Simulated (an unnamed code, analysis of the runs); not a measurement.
## linear Sc chain: one bond drawn out

Wanted: the passage from contact to tunnelling in a linear Sc chain.

Calculated with the unnamed code; DFT PBE, plane waves, PAW; relaxation of a chain's period, in the first sound run; inputs show where later runs differ.

This is a report of a sequence of runs, with most program output left out.

## (1) The structure

The cell holds 1 atom: 1 Sc. Cell: a = 7.500 Å, b = 7.500 Å, c = 3.162 Å, α = 90.0°, β = 90.0°, γ = 90.0°. Vacuum lies along a and b. The structure's axis is c.

## (2) Relaxation of atoms and period

Band widths follow the bond lengths, so the chain is relaxed first. The atoms and the third cell vector are free; the box across stays fixed as vacuum. Moments are seeded so that a magnetic state can form if it lies lower. A Fermi-Dirac smearing is set since the result may be a metal. The pressure printed is a third of the stress's trace over the whole box, vacuum included; only the stress along the axis is relaxed.

input.yaml reads:

```yaml
crystal:
  lattice:
    - [7.5, 0.0, 0.0]
    - [0.0, 7.5, 0.0]
    - [0.0, 0.0, 3.162]
  atoms:
    - { symbol: Sc, position: [0.5, 0.5, 0.0], spin: 1.0 }
magnetization:
  spin_polarized: true
kpoints:
  mp_grid: { grid: [1, 1, 26] }
scf:
  occupations: { method: fermi_dirac, width: 0.05 }
hamiltonian:
  xc: pbe
relax:
  cell: { fix: [a, b, alpha, beta, gamma] }
  max_steps: 60
```

Command:

```sh
$ dft run input.yaml --threads 4 --pin off --max-ram 8192MiB --backend cpu --events-out ev --progress --plain --runs-dir out
```

It took 5.5 s on 4 threads of Arm Neoverse V1, shared host; peak memory 0.44 GiB; 20 s of CPU time.

Step by step:

```csv
step,energy less that of the first step (eV),largest force component (eV/Å),pressure (GPa),volume (Å³)
1,0.0000,0.0000,-0.67,177.86
2,-0.0256,0.0000,-0.57,174.17
3,-0.0511,0.0000,-0.26,165.50
4*,-0.0509,0.0000,-0.26,165.50
```

Relaxation steps marked * repeat the geometry before them on a plane-wave basis chosen anew for their cell, so energy and pressure can jump there.

```csv
cell as run,before,after,change
c (Å),3.162,2.942,-6.9 %
```

Final coordinates:

```cif
data_structure
_symmetry_space_group_name_H-M 'P 1'
_symmetry_Int_Tables_number 1
_cell_length_a 7.5000
_cell_length_b 7.5000
_cell_length_c 2.9423
_cell_angle_alpha 90.000
_cell_angle_beta 90.000
_cell_angle_gamma 90.000
_cell_volume 165.50
loop_
_atom_site_label
_atom_site_type_symbol
_atom_site_fract_x
_atom_site_fract_y
_atom_site_fract_z
_atom_site_occupancy
Sc1 Sc 0.50000 0.50000 0.00000 1
```

Numbers from this step:

| Quantity | Value |
| --- | --- |
| energy at zero smearing | -2132.9369 eV |
| total moment | 1.723 μB |
| absolute moment | 1.723 μB |
| cell length along the wire | 2.942 Å |

Site moment by atom:

```csv
atom,site moment (μB)
Sc1,1.06
```

The cell's length comes to 2.942 Å with an absolute moment of 1.72 μB a cell.

## (3) Bands of the perfect wire

This step: DFT PBE, plane waves, PAW; channels and complex bands of a perfect chain (unnamed code).

At the relaxed period the Bloch states of the perfect chain are found at each energy: those that move forward count the open channels, and those that decay describe how a disturbance dies away inside the wire itself. An energy step of 0.035 eV is under the 0.039 eV that the program asks for its thermal average at 300 K.

input.yaml, the sections that differ from step 2:

```yaml
crystal:
  lattice:
    - [7.5, 0.0, 0.0]
    - [0.0, 7.5, 0.0]
    - [0.0, 0.0, 2.9422965262]
  atoms:
    - { symbol: Sc, position: [0.5, 0.5, 0.0], spin: 1.06 }
kpoints:
  mp_grid: { grid: [1, 1, 28] }
output:
  transmission:
    e_range: [-2, 2]
    de: 0.035
    kmesh: [1, 1]
    reduced_basis: true
    leads: [[0, 0]]
# magnetization, scf, hamiltonian: as in step 2
# relax: removed
```

Run time: 17 s. Hardware: 4 threads; peak memory 0.47 GiB; 63 s of CPU time.

This step gave:

| Item | Value |
| --- | --- |
| energy at zero smearing | -2132.9375 eV |
| total moment | 1.763 μB |
| absolute moment | 1.763 μB |
| channels at the energy nearest the Fermi level, spin up | 5 |
| channels at the energy nearest the Fermi level, spin down | 1 |
| conductance of the lead as this run defines it | 2.786 G₀ |
| band gap | 0 eV |

The open channels of the lead by energy, zero at the Fermi level:

```csv
energy (eV),spin up,spin down
-2.000,1,1
-1.895,1,1
-1.790,1,1
-1.685,1,1
-1.615,1,1
-1.510,1,1
-1.405,1,1
-1.300,1,1
-1.195,1,1
-1.090,1,1
-0.985,1,1
-0.915,1,1
-0.810,3,1
-0.705,3,1
-0.600,3,1
-0.495,4,1
-0.390,4,1
-0.285,4,1
-0.215,4,1
-0.110,4,1
-0.005,5,1
0.100,5,1
0.205,6,1
0.310,6,2
0.415,6,4
0.485,6,4
0.590,6,4
0.695,6,5
0.800,4,6
0.905,3,6
1.010,2,6
1.115,1,6
1.185,1,6
1.290,2,6
1.395,0,6
1.500,0,4
1.605,0,2
1.710,0,1
1.815,0,1
1.885,2,1
```

Spin up; the slowest values at each energy, most degenerate partners merged, listed up to 1.5 1/Å. Table of Im kz of the slowest decaying states by energy, zero at the Fermi level:

```csv
energy (eV),decay 1 (Å⁻¹),decay 2 (Å⁻¹),decay 3 (Å⁻¹),decay 4 (Å⁻¹)
-2.000,0.592,0.612,0.911,0.987
-1.790,0.538,0.567,0.871,0.947
-1.615,0.486,0.527,0.835,0.913
-1.405,0.413,0.474,0.788,0.868
-1.195,0.319,0.415,0.736,0.819
-0.985,0.173,0.344,0.678,0.764
-0.810,0.270,0.623,0.714,0.885
-0.600,0.134,0.546,0.645,0.852
-0.390,0.449,0.562,0.818,0.978
-0.215,0.338,0.476,0.788,0.952
-0.005,0.332,0.752,0.920,1.12
0.205,0.713,0.887,1.09,1.22
0.415,0.673,0.852,1.05,1.20
0.590,0.638,0.822,1.02,1.18
0.800,0.114,0.595,0.784,0.987
1.010,0.161,0.214,0.269,0.551
1.185,0.0270,0.252,0.328,0.380
1.395,0.0129,0.262,0.438,0.469
1.605,0.139,0.222,0.472,0.513
1.815,0.103,0.189,0.475,0.560
```

Spin down; the slowest values at each energy, most degenerate partners merged, listed up to 1.5 1/Å. Im kz of the slowest decaying states against energy, zero at the Fermi level:

```csv
energy (eV),decay 1 (Å⁻¹),decay 2 (Å⁻¹),decay 3 (Å⁻¹),decay 4 (Å⁻¹)
-2.000,0.732,0.852,1.01,1.09
-1.790,0.698,0.820,0.981,1.06
-1.615,0.668,0.792,0.952,1.03
-1.405,0.630,0.756,0.916,0.992
-1.195,0.590,0.717,0.877,0.953
-0.985,0.547,0.675,0.836,0.911
-0.810,0.508,0.636,0.798,0.873
-0.600,0.458,0.584,0.750,0.824
-0.390,0.401,0.525,0.696,0.770
-0.215,0.347,0.467,0.645,0.719
-0.005,0.267,0.381,0.575,0.650
0.205,0.146,0.261,0.489,0.566
0.415,0.375,0.459,0.718,0.898
0.590,0.225,0.331,0.679,0.870
0.800,0.627,0.834,1.06,1.18
1.010,0.566,0.797,1.03,1.16
1.185,0.502,0.764,0.994,1.14
1.395,0.367,0.722,0.954,1.12
1.605,0.165,0.224,0.335,0.678
1.815,0.0733,0.347,0.363,0.386
```

By hand: the program gives 3.8375 × 10^14 S/m² over the cell's cross-section of 56.25 Å² = 5.625 × 10^-19 m², so one cell conducts 2.159 × 10^-4 S. Divided by G0 = 2e²/h = 7.748 × 10^-5 S this is 2.79 G0, a resistance of 4.63 kΩ.

At the computed energy nearest the Fermi level there are 5 spin-up and 1 spin-down channels, and the thermal average gives 2.79 G₀.

## (4) The open system, stretch of the bond -0.2 Å

This step: DFT PBE, plane waves, PAW; transmission of a junction in a chain (unnamed code).

System of this step: linear Sc chain. The cell holds 12 atoms: 12 Sc. Its edges and angles: a = 7.500 Å, b = 7.500 Å, c = 35.108 Å, α = 90.0°, β = 90.0°, γ = 90.0°. Vacuum lies along a and b. The structure's axis is c.

The cell is now read as a scatterer between two semi-infinite leads, named by two sites one period apart. The scattering states in its self-consistent potential are matched to the leads' states at each energy. One point across is taken, as for a wire in vacuum.

input.yaml reads:

```yaml
crystal:
  lattice:
    - [7.5, 0.0, 0.0]
    - [0.0, 7.5, 0.0]
    - [0.0, 0.0, 35.107558315]
  atoms:
    - { symbol: Sc, position: [0.5, 0.5, 0.0], spin: 1.06 }
    - { symbol: Sc, position: [0.5, 0.5, 0.083808065], spin: 1.06 }
    - { symbol: Sc, position: [0.5, 0.5, 0.16761613], spin: 1.06 }
    - { symbol: Sc, position: [0.5, 0.5, 0.251424195], spin: 1.06 }
    - { symbol: Sc, position: [0.5, 0.5, 0.33523226], spin: 1.06 }
    - { symbol: Sc, position: [0.5, 0.5, 0.419040325], spin: 1.06 }
    - { symbol: Sc, position: [0.5, 0.5, 0.497151611], spin: 1.06 }
    - { symbol: Sc, position: [0.5, 0.5, 0.580959675], spin: 1.06 }
    - { symbol: Sc, position: [0.5, 0.5, 0.66476774], spin: 1.06 }
    - { symbol: Sc, position: [0.5, 0.5, 0.748575805], spin: 1.06 }
    - { symbol: Sc, position: [0.5, 0.5, 0.83238387], spin: 1.06 }
    - { symbol: Sc, position: [0.5, 0.5, 0.916191935], spin: 1.06 }
magnetization:
  spin_polarized: true
kpoints:
  mp_grid: { grid: [1, 1, 4] }
scf:
  occupations: { method: fermi_dirac, width: 0.05 }
hamiltonian:
  xc: pbe
output:
  transmission:
    e_range: [-2, 2]
    de: 0.035
    kmesh: [1, 1]
    reduced_basis: true
    leads: [[11, 0]]
  dos: { projected: true, e_range: [-4, 3] }
  write_potential: true
  write_density: true
  volumetric_format: npy
```

Run time: 1.9 min. Hardware: 4 threads; peak memory 4 GiB; 6.8 min of CPU time.

This step gave:

```
energy at zero smearing                                       : -25595.2467 eV
total moment                                                  : 21.06 μB
absolute moment                                               : 21.06 μB
transmission at the energy nearest the Fermi level, spin up   : 3.561
transmission at the energy nearest the Fermi level, spin down : 0.9819
channels at the energy nearest the Fermi level, spin up       : 4
step of the lead's Hamiltonian                                : 15.8 meV
conductance of the lead as this run defines it                : 2.736 G₀
conductance of the junction                                   : 2.479 G₀
```

The transmission by energy, zero at the Fermi level:

```csv
energy (eV),spin up,spin down
-2.000,0.995,0.988
-1.895,0.995,1.000
-1.790,0.996,0.999
-1.685,0.997,0.998
-1.615,0.997,0.997
-1.510,0.997,0.994
-1.405,0.998,0.988
-1.300,0.998,0.978
-1.195,0.998,0.970
-1.090,0.998,0.967
-0.985,0.998,0.972
-0.915,0.998,0.976
-0.810,2.25,0.982
-0.705,2.60,0.985
-0.600,2.76,0.985
-0.495,3.22,0.981
-0.390,3.44,0.975
-0.285,3.51,0.972
-0.215,3.56,0.971
-0.110,3.59,0.975
-0.005,3.56,0.982
0.100,4.49,0.990
0.205,5.52,0.997
0.310,5.43,1.59
0.415,5.48,3.30
0.485,5.50,3.58
0.555,5.57,3.76
0.590,5.57,3.81
0.695,5.34,4.75
0.800,3.20,5.85
0.905,2.38,5.91
0.940,2.05,5.93
1.010,1.82,5.85
1.115,0.931,5.76
1.185,0.933,5.89
1.290,1.30,5.61
1.395,0.319,4.80
1.500,0,2.27
1.605,0,1.74
1.710,0,0.956
1.815,0,0.990
1.885,0.0969,0.987
```

Open channels of the lead against energy, zero at the Fermi level:

```csv
energy (eV),spin up,spin down
-2.000,1,1
-1.790,1,1
-1.615,1,1
-1.405,1,1
-1.195,1,1
-0.985,1,1
-0.810,3,1
-0.600,3,1
-0.390,4,1
-0.215,4,1
-0.005,4,1
0.205,6,1
0.415,6,4
0.590,6,4
0.800,4,6
1.010,2,6
1.185,1,6
1.395,2,6
1.605,0,2
1.815,0,1
```

Projected DOS an atom over height of the atomic layer and energy from the Fermi level. Layers: Sc Sc Sc Sc Sc Sc Sc Sc Sc Sc Sc Sc (hydrogen named only where alone); broadened by a Gaussian of 0.15 eV, since few k-points sample the long cell.

Ten even steps from '0' (0.00 states/eV) to '9' (4.83 states/eV), each cell a mean:
```
322332233223
565565565565
787786687787
999997799999
999999999999
676776677676
434343343434
333333333333
343433334343
333324423333
111112211111
001010010100
111111111111
111111111111
110110011011
000000000000
000000000000
011000000110
000000000000
000000000000
000000000000
000000000000
```
Columns: height of the atomic layer (Å) from 2.9e-9 to 32.2; rows upwards: energy from the Fermi level (eV) from -3.98 to 1.47.

Site moment by atom:

```csv
atom,site moment (μB)
Sc1,1.07
Sc2,1.06
Sc3,1.07
Sc4,1.06
Sc5,1.07
Sc6,1.02
Sc7,1.02
Sc8,1.07
Sc9,1.06
Sc10,1.07
Sc11,1.06
Sc12,1.07
```

By hand: the program gives 3.4146 × 10^14 S/m² over the cell's cross-section of 56.25 Å² = 5.625 × 10^-19 m², so one cell conducts 1.921 × 10^-4 S. Divided by G0 = 2e²/h = 7.748 × 10^-5 S this is 2.48 G0, a resistance of 5.21 kΩ.

The conductance is 2.48 G₀, with 4 spin-up and 1 spin-down channels open in the lead. The lead's Hamiltonian steps by 15.8 meV, which the program lets pass, though it counts in the error estimate.

## (5) Transmission, stretch of the bond 0.3 Å

The bond is now opened by 0.3 Å, the other bonds kept.

The cell differs from the one that the last finished run ended in (c 35.108 → 35.608 Å).

input.yaml, the sections that differ from step 4:

```yaml
crystal:
  lattice:
    - [7.5, 0.0, 0.0]
    - [0.0, 7.5, 0.0]
    - [0.0, 0.0, 35.607558315]
  atoms:
    - { symbol: Sc, position: [0.5, 0.5, 0.0], spin: 1.06 }
    - { symbol: Sc, position: [0.5, 0.5, 0.082631235], spin: 1.06 }
    - { symbol: Sc, position: [0.5, 0.5, 0.16526247], spin: 1.06 }
    - { symbol: Sc, position: [0.5, 0.5, 0.247893706], spin: 1.06 }
    - { symbol: Sc, position: [0.5, 0.5, 0.330524941], spin: 1.06 }
    - { symbol: Sc, position: [0.5, 0.5, 0.413156176], spin: 1.06 }
    - { symbol: Sc, position: [0.5, 0.5, 0.504212589], spin: 1.06 }
    - { symbol: Sc, position: [0.5, 0.5, 0.586843824], spin: 1.06 }
    - { symbol: Sc, position: [0.5, 0.5, 0.669475059], spin: 1.06 }
    - { symbol: Sc, position: [0.5, 0.5, 0.752106294], spin: 1.06 }
    - { symbol: Sc, position: [0.5, 0.5, 0.83473753], spin: 1.06 }
    - { symbol: Sc, position: [0.5, 0.5, 0.917368765], spin: 1.06 }
# magnetization, kpoints, scf, hamiltonian, output: as in step 4
```

Elapsed: 2.1 min, on 4 threads; peak memory 4.1 GiB.

This step gave:

```yaml
energy_at_zero_smearing: -25595.2278 eV
total_moment: 20.79 μB
absolute_moment: 20.79 μB
transmission_at_the_energy_nearest_the_fermi_level_spin_up: 3.270
transmission_at_the_energy_nearest_the_fermi_level_spin_down: 0.9898
step_of_the_lead_s_hamiltonian: 19.2 meV
conductance_of_the_lead_as_this_run_defines_it: 2.773 G₀
conductance_of_the_junction: 2.354 G₀
```

Transmission against energy, zero at the Fermi level:

```csv
energy (eV),spin up,spin down
-2.00,0.974,0.862
-1.90,0.977,0.992
-1.79,0.980,0.999
-1.69,0.983,0.999
-1.58,0.985,0.996
-1.48,0.987,0.990
-1.37,0.988,0.978
-1.23,0.990,0.960
-1.12,0.990,0.955
-1.02,0.991,0.960
-0.92,0.992,0.968
-0.81,1.87,0.976
-0.70,2.20,0.979
-0.60,2.55,0.978
-0.49,2.88,0.975
-0.39,3.15,0.972
-0.28,3.20,0.972
-0.18,3.29,0.976
-0.07,3.30,0.984
-0.01,3.27,0.990
0.07,4.19,0.995
0.17,4.17,0.999
0.20,5.12,0.999
0.28,4.94,1.000
0.38,4.93,1.97
0.48,4.94,3.22
0.59,4.72,3.60
0.69,4.06,4.75
0.80,2.36,5.81
0.91,1.89,5.80
1.01,1.61,5.47
1.11,0.927,5.52
1.22,0.983,5.04
1.29,1.04,4.33
1.36,0.741,4.05
1.47,0,1.99
1.57,0,1.63
1.68,0,1.000
1.78,0,0.994
1.89,0.409,0.985
1.99,1.27,0.983
```

Projected DOS an atom over height of the atomic layer and energy from the Fermi level. Layers: Sc Sc Sc Sc Sc Sc Sc Sc Sc Sc Sc Sc (hydrogen named only where alone); broadened by a Gaussian of 0.15 eV, since few k-points sample the long cell.

Ten even steps from '_' (0.00 states/eV) to '@' (5.45 states/eV), each cell a mean:
```
::::::::::::::::::::::::
++++++==****==++++++++++
**##****%%%%****##******
%%%%##%%@@@@%%##%%%%%%%%
%%%%%%%%@@@@%%%%%%%%%%%%
++**++++****++++**++****
--------====------------
------------------------
------==----==----------
::------::::------::----
........____............
________________________
____..__....__..____....
........................
________________________
________________________
________________________
________________________
________________________
________________________
________________________
________________________
```
Columns: height of the atomic layer (Å) from 2.94 to 35.6 (not evenly spaced); rows upwards: energy from the Fermi level (eV) from -3.98 to 1.47.

The conductance is 2.35 G₀, with 4 spin-up and 1 spin-down channels open in the lead. The conductance is 0.95 times that of the last run that gave one. The lead's Hamiltonian steps by 19.2 meV, which the program lets pass, though it counts in the error estimate.

## (6) Landauer integrals

This step: Landauer integrals over the computed T(E), interpolated linearly between its energies (analysis of the runs above).

Conductance and thermopower are moments of T(E) over the thermal window; sliding the window along E stands for a gate that leaves T(E) rigid.

This step gave:

```yaml
conductance_at_300_k_interpolated_from_t_e: 2.317 G₀
thermopower_at_300_k: -11.19 μV/K
lorenz_number_over_l0: 1.018
spin_polarisation_of_the_transmission: 54.97 %
```

T(E) held rigid; rough near sharp steps of T(E). Conductance at 300 K against shift of the leads' level:

```csv
shift of the leads' level (eV),conductance at 300 K (G₀)
-1.6,0.991
-1.4,0.985
-1.2,0.974
-1.0,0.980
-0.8,1.41
-0.6,1.75
-0.4,2.05
-0.2,2.12
0.0,2.32
0.2,2.86
0.4,3.66
0.6,4.14
0.8,4.06
1.0,3.57
1.2,3.04
1.4,1.64
1.6,0.759
```

T(E) held rigid; rough near sharp steps of T(E). The thermopower at 300 K by shift of the leads' level:

```csv
shift of the leads' level (eV),thermopower at 300 K (μV/K)
-1.6,0.0648
-1.4,0.396
-1.2,0.209
-1.0,-1.84
-0.8,-13.7
-0.6,-5.23
-0.4,-2.36
-0.2,-1.19
0.0,-11.2
0.2,-8.98
0.4,-11.8
0.6,-0.132
0.8,2.90
1.0,6.47
1.2,9.93
1.4,49.3
1.6,18.6
```

The two levels move by half the bias each and T(E) is held rigid. Table of current from the zero-bias T(E) by bias:

```csv
bias (V),current from the zero-bias T(E) (μA)
0.000,0
0.100,18.0
0.200,36.3
0.300,54.8
0.400,73.7
0.500,93.3
0.600,113
0.700,134
0.800,155
0.900,178
1.000,201
1.100,224
1.200,247
1.300,270
1.400,292
1.500,315
1.600,336
1.700,357
1.800,377
1.900,395
2.000,413
```

By hand, Mott's formula: S = −(π²k²T/3e) d ln T/dE, and π²k²T/3e = 7.33 μV/K × eV at 300 K. The computed T is 4.29 at -0.075 eV and 5.19 at +0.065 eV (both spins added), so d ln T/dE ≈ 1.36 per eV and S ≈ -9.96 μV/K, against -11.2 from the integrals.

The thermopower is -11.2 μV/K. The Lorenz ratio is 1.02, where the Wiedemann-Franz law gives 1. Moving the level by up to 0.1 eV either way gives -11 to -1.5 μV/K.

## (7) Transmission, stretch of the bond 0.7 Å

This step: DFT PBE, plane waves, PAW; transmission of a junction in a chain (unnamed code).

The bond is now opened by 0.7 Å, the other bonds kept.

The cell differs from the one that the last finished run ended in (c 35.608 → 36.008 Å).

input.yaml, the sections that differ from step 5:

```yaml
crystal:
  lattice:
    - [7.5, 0.0, 0.0]
    - [0.0, 7.5, 0.0]
    - [0.0, 0.0, 36.007558315]
  atoms:
    - { symbol: Sc, position: [0.5, 0.5, 0.0], spin: 1.06 }
    - { symbol: Sc, position: [0.5, 0.5, 0.081713303], spin: 1.06 }
    - { symbol: Sc, position: [0.5, 0.5, 0.163426606], spin: 1.06 }
    - { symbol: Sc, position: [0.5, 0.5, 0.245139909], spin: 1.06 }
    - { symbol: Sc, position: [0.5, 0.5, 0.326853212], spin: 1.06 }
    - { symbol: Sc, position: [0.5, 0.5, 0.408566515], spin: 1.06 }
    - { symbol: Sc, position: [0.5, 0.5, 0.509720181], spin: 1.06 }
    - { symbol: Sc, position: [0.5, 0.5, 0.591433485], spin: 1.06 }
    - { symbol: Sc, position: [0.5, 0.5, 0.673146788], spin: 1.06 }
    - { symbol: Sc, position: [0.5, 0.5, 0.754860091], spin: 1.06 }
    - { symbol: Sc, position: [0.5, 0.5, 0.836573394], spin: 1.06 }
    - { symbol: Sc, position: [0.5, 0.5, 0.918286697], spin: 1.06 }
# magnetization, kpoints, scf, hamiltonian, output: as in step 5
```

Wall time 2.3 min (4 threads); peak memory 4.1 GiB; 8.4 min of CPU time.

The conductance is 1.65 G₀, with 5 spin-up and 1 spin-down channels open in the lead. The conductance is 0.70 times that of the last run that gave one. The lead's Hamiltonian steps by 32.5 meV, which the program calls too much for a lead.

## (8) Transmission, stretch of the bond 1.2 Å

The bond is now opened by 1.2 Å, the other bonds kept.

The cell differs from the one that the last finished run ended in (c 36.008 → 36.508 Å).

input.yaml, the sections that differ from step 7:

```yaml
crystal:
  lattice:
    - [7.5, 0.0, 0.0]
    - [0.0, 7.5, 0.0]
    - [0.0, 0.0, 36.507558315]
  atoms:
    - { symbol: Sc, position: [0.5, 0.5, 0.0], spin: 1.06 }
    - { symbol: Sc, position: [0.5, 0.5, 0.080594175], spin: 1.06 }
    - { symbol: Sc, position: [0.5, 0.5, 0.161188349], spin: 1.06 }
    - { symbol: Sc, position: [0.5, 0.5, 0.241782524], spin: 1.06 }
    - { symbol: Sc, position: [0.5, 0.5, 0.322376698], spin: 1.06 }
    - { symbol: Sc, position: [0.5, 0.5, 0.402970873], spin: 1.06 }
    - { symbol: Sc, position: [0.5, 0.5, 0.516434953], spin: 1.06 }
    - { symbol: Sc, position: [0.5, 0.5, 0.597029127], spin: 1.06 }
    - { symbol: Sc, position: [0.5, 0.5, 0.677623302], spin: 1.06 }
    - { symbol: Sc, position: [0.5, 0.5, 0.758217476], spin: 1.06 }
    - { symbol: Sc, position: [0.5, 0.5, 0.838811651], spin: 1.06 }
    - { symbol: Sc, position: [0.5, 0.5, 0.919405825], spin: 1.06 }
# magnetization, kpoints, scf, hamiltonian, output: as in step 7
```

The job ended after 2.2 min (4 threads; peak memory 4.2 GiB; 7.9 min of CPU time).

The conductance is 1.12 G₀, with 5 spin-up and 1 spin-down channels open in the lead. The conductance is 0.68 times that of the last run that gave one. The lead's Hamiltonian steps by 40.3 meV, which the program calls too much for a lead.

[end of part 1 of 2]

[Logs are printed without paths, hosts, clocks, repeated set-up lines and the standing remarks that a program may print on its own settings, such as how far it seeks lower states.]

[Hosts, paths, dates, database ids (printed as entryN), source tags and the programs' standing remarks are cut or masked in the printed files.]
